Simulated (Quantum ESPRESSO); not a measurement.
# AgB (Pm-3m): phonons by linear response, part 3 of 3

How does AgB (Pm-3m) vibrate, and is this structure a minimum?

Quantum ESPRESSO 7.5; DFT LDA, scalar-relativistic, plane waves, JTH PAW pseudopotentials.

So far. Step 7 (Linear response on the mesh): The acoustic modes at Γ come out as far as 1.8 cm⁻¹ from zero, where they should vanish, a small numerical error. The relaxed cell has a = 2.832 Å (conventional setting).

The structure was built from a prototype and need not be the compound's stable phase.

### Step 9. Dispersion (continued)

Lowest modes at the softest wavevector of the mesh; phase exp(i q.(R + tau)). Modes at q = (0.500, 0.500, 0.500), with each element's share of the kinetic energy (negative means imaginary):

| mode | frequency (cm⁻¹) | B % | Ag % |
| --- | --- | --- | --- |
| 1 | -216.3 | 100 | 0 |
| 2 | -216.3 | 100 | 0 |
| 3 | -216.3 | 100 | 0 |
| 4 | 150.8 | 0 | 100 |
| 5 | 150.8 | 0 | 100 |
| 6 | 150.8 | 0 | 100 |

Displacements in mode 3 (-216.3 cm⁻¹), the largest set to 1, in the home cell (x, y, z of the real part, then of the imaginary part):
```
B1   0.00 -0.01 -1.00  0.00  0.03  0.00
Ag2  0.00  0.00  0.00  0.00  0.00  0.00
```

Displacements in mode 6 (150.8 cm⁻¹), the largest set to 1, in the home cell (x, y, z of the real part, then of the imaginary part):
```
B1   0.00  0.00  0.00  0.00  0.00  0.00
Ag2 -0.30 -0.54  0.99  0.11 -0.30 -0.13
```

Force constants by pair (phonopy on the run's constants); pairs near half the supercell's span include their periodic images. Pair force constants, by row:

```csv
atom,neighbour,distance (Å),third of the trace (eV/Å²),along the pair's line (eV/Å²)
B1,itself,0,1.642,–
B1,Ag,2.453,-0.1981,-1.189
B1,B,2.832,0.1374,0.1902
B1,B,4.005,-0.1319,-0.3976
B1,Ag,4.696,0.031,0.03
B1,B,4.905,0.0345,0.0677
B1,B,5.664,-0.0983,-0.2706
B1,Ag,6.172,-0.0149,-0.0403
B1,B,6.332,0.0287,0.0561
Ag2,itself,0,5.934,–
Ag2,B,2.453,-0.1981,-1.189
Ag2,Ag,2.832,-0.7009,-2.285
Ag2,Ag,4.005,-0.077,-0.2738
Ag2,B,4.696,0.031,0.03
Ag2,Ag,4.905,0.0138,0.0769
Ag2,Ag,5.664,-0.0626,-0.1687
Ag2,B,6.172,-0.0149,-0.0403
Ag2,Ag,6.332,5.00e-4,0.0054
```

Mode patterns, pair constants, displacements and means over the zone were worked out by phonopy from the force constants of q2r.x.

The path dips to 216i cm⁻¹.

### Step 10. Density of states

Sums over the zone need many more wavevectors than were solved, so the interpolation is sampled on a dense mesh.

Contents of matdyn.in:

```
&input
   asr = 'crystal'
   flfrc = 'x.fc'
   dos = .true.
   fldos = 'x.dos'
   nk1 = 16
   nk2 = 16
   nk3 = 16
   deltaE = 1.0
   la2F = .true.
/
```

The run is started by

```sh
matdyn.x -in matdyn.in > matdyn.out
```

Numbers of over 12 decimals in the logs are rounded to 6 here.

Log:

```text
[banner, memory and clock lines left out]
Program MATDYN v.7.5

 mass for atomic type   1 not given; uses mass from file x.fc
 mass for atomic type   2 not given; uses mass from file x.fc
 Norm of the difference between old and new effective charges:    0.000000

 Norm of the difference between old and new force-constants:   5.74401e-06

     Message from routine matdyn:
     Z* not found in file x.fc, TO-LO splitting at q=0 will be absent!
 Norm of the difference between old and new effective charges:    0.000000

 Norm of the difference between old and new force-constants:   0.000356305

 Norm of the difference between old and new effective charges:    0.000000

 Norm of the difference between old and new force-constants:   0.000251905

 Norm of the difference between old and new effective charges:    0.000000

 Norm of the difference between old and new force-constants:   0.000195504

 Norm of the difference between old and new effective charges:    0.000000

 Norm of the difference between old and new force-constants:   0.000259899

 Norm of the difference between old and new effective charges:    0.000000

 Norm of the difference between old and new force-constants:   0.000372947

 Norm of the difference between old and new effective charges:    0.000000

 Norm of the difference between old and new force-constants:   0.00049561

 Norm of the difference between old and new effective charges:    0.000000

 Norm of the difference between old and new force-constants:   0.000598283

 Norm of the difference between old and new effective charges:    0.000000

 Norm of the difference between old and new force-constants:   0.000662885

 Norm of the difference between old and new effective charges:    0.000000

 Norm of the difference between old and new force-constants:   0.00068761

 Norm of the difference between old and new effective charges:    0.000000

 Norm of the difference between old and new force-constants:   0.000683435

Note: The following floating-point exceptions are signalling: IEEE_UNDERFLOW_FLAG
```

It took 25 s on 1 thread of Arm Neoverse V2, shared host.

Read from the output:

* share of modes beyond 3i cm⁻¹ on the dense interpolated mesh: 0.1043

The phonon density of states has structure finer than the step of the table below, so its rows give means over 20 cm⁻¹, whole bins alone (the curve runs from -216 to 318 cm⁻¹). Peaks (cm⁻¹: height): total 68.7: 0.0296, 125.7: 0.0315, 194.7: 0.0559, 263.7: 0.0285; Ag 68.7: 0.027, 125.7: 0.0282, 194.7: 0.00917; B 194.7: 0.0467, 263.7: 0.0264.

Tetrahedra. Phonon density of states against wavenumber; means over each step; values in 1/cm⁻¹/cell:

```
wavenumber (cm⁻¹)    total       Ag        B
             -200   4.0e-4   7.0e-6   3.9e-4
             -180   8.4e-4   3.8e-5   8.0e-4
             -160  0.00117   1.0e-4  0.00107
             -140  0.00164   2.4e-4  0.00140
             -120  0.00228   5.1e-4  0.00178
             -100  0.00308   9.7e-4  0.00211
              -80  0.00404  0.00166  0.00238
              -60  0.00502  0.00250  0.00252
              -40  0.00412  0.00222  0.00190
              -20  0.00579  0.00400  0.00180
                0  0.00810  0.00605  0.00205
               20   0.0110  0.00857  0.00247
               40   0.0168   0.0139  0.00291
               60   0.0235   0.0208  0.00274
               80   0.0169   0.0149  0.00197
              100   0.0106  0.00915  0.00148
              120   0.0241   0.0213  0.00271
              140   0.0112  0.00968  0.00153
              160  0.00683  0.00486  0.00197
              180   0.0149  0.00472   0.0102
              200   0.0370  0.00731   0.0297
              220   0.0278  0.00713   0.0207
              240   0.0227  0.00562   0.0171
              260   0.0208  0.00176   0.0190
              280   0.0137  0.00141   0.0123
              300  0.00483   3.3e-4  0.00449
```

### Step 11. Results

| Quantity | Value |
| --- | --- |
| space group after relaxation | Pm-3m |
| volume per atom | 11.4 Å³ |
| highest optical zone-centre mode (no LO-TO term) | 179.4 cm⁻¹ |
| q mesh | 4×4×4 |
| lowest mode on the q mesh (acoustic ones at the zone centre apart) | -216.3 cm⁻¹ |
| imaginary modes on the q mesh | yes |

**Reading.** AgB (Pm-3m) is unstable: a mode solved on the 4×4×4 mesh is imaginary, 216i cm⁻¹; its spectrum reaches 319 cm⁻¹. At the LDA level the optical modes of AgB (Pm-3m) at the zone centre lie at 179 cm⁻¹. The base run is for a cell under 0.5 GPa; after a relaxation such a stress comes from settings that changed since (cutoff, k mesh or smearing). The most unstable solved mode lies at q = (-0.5, -0.5, -0.5), on the zone boundary, so the distortion that it points to doubles the cell. These are harmonic frequencies at zero temperature: anharmonic shifts and linewidths and thermal expansion are left out. In a metal the frequencies hang on the k mesh and the smearing, most of all near Kohn anomalies. The λ that matdyn.x prints is not taken as a result: on such q meshes it can be far off, most of all in cells of several atoms. The structure is a hypothetical one, built on a prototype.

[Host names and launcher messages were left out of these logs when they were recorded.]

[Logs are printed without paths, hosts, clocks, repeated set-up lines and the standing remarks that a program may print on its own settings, such as how far it seeks lower states.]

[Hosts, paths, dates, database ids (printed as entryN), source tags and the programs' standing remarks are cut or masked in the printed files.]
